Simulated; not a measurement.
Records of electronic-structure calculations.

### (GaAs)1(ZnS)2 [001] superlattice, started as zinc blende: the cell at rest

Symmetry: Imm2, No. 44, orthorhombic system. The conventional cell has a = 3.952 Å, b = 3.973 Å, c = 16.446 Å, α = 90.00°, β = 90.00°, γ = 90.00°. Nearest to As lie 2 Ga at 2.40 Å and 2 Zn at 2.42 Å. Ga has 2 As at 2.40 Å and 2 S at 2.46 Å nearest. Nearest to S lie 4 Zn at 2.35 to 2.42 Å. Nearest to S lie 2 Zn at 2.40 Å and 2 Ga at 2.46 Å. Nearest to Zn lie 2 S at 2.42 Å and 2 As at 2.42 Å. Nearest to Zn lie 4 S at 2.35 to 2.40 Å. Farther neighbours and most contacts between anions are not listed.

```
method                                       : DFT PBE, scalar-relativistic, plane waves, PAW
program                                      : unnamed code
settings of one run                          : cutoff 420 eV, 8×8×8 k-mesh, fixed occupations
cost                                         : 3 runs, 32 s in all on 8 threads of Intel Xeon 6975P-C (Granite Rapids), shared host (the runs of this entry)
notes                                        : The structure was built from a prototype and need not be the compound’s stable phase. The starting cell was built on a prototype and not taken from a measurement, so the phase need not exist.
space group after relaxation (within 0.01 Å) : Imm2
lattice constant a                           : 3.952 Å
lattice constant b                           : 3.973 Å
lattice constant c                           : 16.446 Å
volume per atom                              : 21.5 Å³
gap on the k-mesh                            : 0.402 eV
```

The largest force component left is 0.26 meV/Å and the pressure is 0.000 GPa, within the tolerances set. The cell now holds 21.52 Å³/atom. The relaxation keeps the symmetry of its start, so it says nothing on stability against lower symmetry.

[Logs are printed without paths, hosts, clocks, repeated set-up lines and the standing remarks that a program may print on its own settings, such as how far it seeks lower states.]

[Hosts, paths, dates, database ids (printed as entryN), source tags and the programs' standing remarks are cut or masked in the printed files.]
